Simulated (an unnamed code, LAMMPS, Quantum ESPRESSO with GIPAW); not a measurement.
# B12Ca6O24: predicting 43Ca parameters site by site

The model is a borate glass of 42 atoms, B12Ca6O24, relaxed by DFT.

```
atom  surroundings  mean bond (Å)
Ca13         Ca[7]          2.452
Ca14         Ca[6]          2.407
Ca15         Ca[8]          2.533
Ca16         Ca[7]          2.416
Ca17         Ca[5]          2.296
Ca18         Ca[8]          2.456
```

**Question.** What NMR parameters does DFT with PBEsol give for these sites (GIPAW shieldings, PAW field gradients)?

σ_iso holds no macroscopic shape term. C_Q is for 43Ca.

```
atom  σ_iso (ppm)  span (ppm)  C_Q (MHz)   η_Q
Ca13         1064          93       3.53  0.06
Ca14         1052         108       6.52  0.36
Ca15         1049         145       5.42  0.43
Ca16         1034          73      -3.14  0.67
Ca17         1027          78       4.17  0.88
Ca18         1063          52       2.93  0.80
```

The 43Ca classes overlap, and bond length explains only part of their spread (correlation with the shift (read from the shieldings) -0.65 over 6 atoms). A cell this small, quenched at 20 K/ps, samples local units but gives no reliable shares of them. Strain and the lack of motion tend to raise the couplings of tetrahedral and modifier sites above measured ones. The response used a single k-point, (¼, ¼, ¼). In tests on three oxide cells of about 25 atoms that left errors of 1 to 3.5 ppm on Si and Al, under 1 ppm on B, Li and H and 5 to 12 ppm on O (r.m.s., against a shifted 2×2×2 mesh); other nuclei were not tested. Spans missed by up to 10 ppm on Si and Al and by tens of ppm on O, so none are given for anions.

Simulated data, not a measurement (program: the unnamed code and Quantum ESPRESSO with GIPAW).

Measured cost of this study's runs, whether or not they are used above (PBEsol, CaB2O4, 42 atoms), on shared hosts:

| program | run | k-mesh | cutoff | hardware | wall time |
| --- | --- | --- | --- | --- | --- |
| unnamed code | SCF and fields at the nuclei | 2×2×2 | 420 eV | 4 threads of Arm Neoverse V1 | 26 s |

Each time is that of one step. Some steps read the files of earlier runs, which need not all be listed here.

[Logs are printed without paths, hosts, clocks, repeated set-up lines and the standing remarks that a program may print on its own settings, such as how far it seeks lower states.]

[Hosts, paths, dates, database ids (printed as entryN), source tags and the programs' standing remarks are cut or masked in the printed files.]

[Where a shifted k mesh is named, it is that of the shielding runs; field gradients and relaxations by the unnamed code can have run on the unshifted mesh.]

[This study's Quantum ESPRESSO runs used a patched development version (8.0dev).]
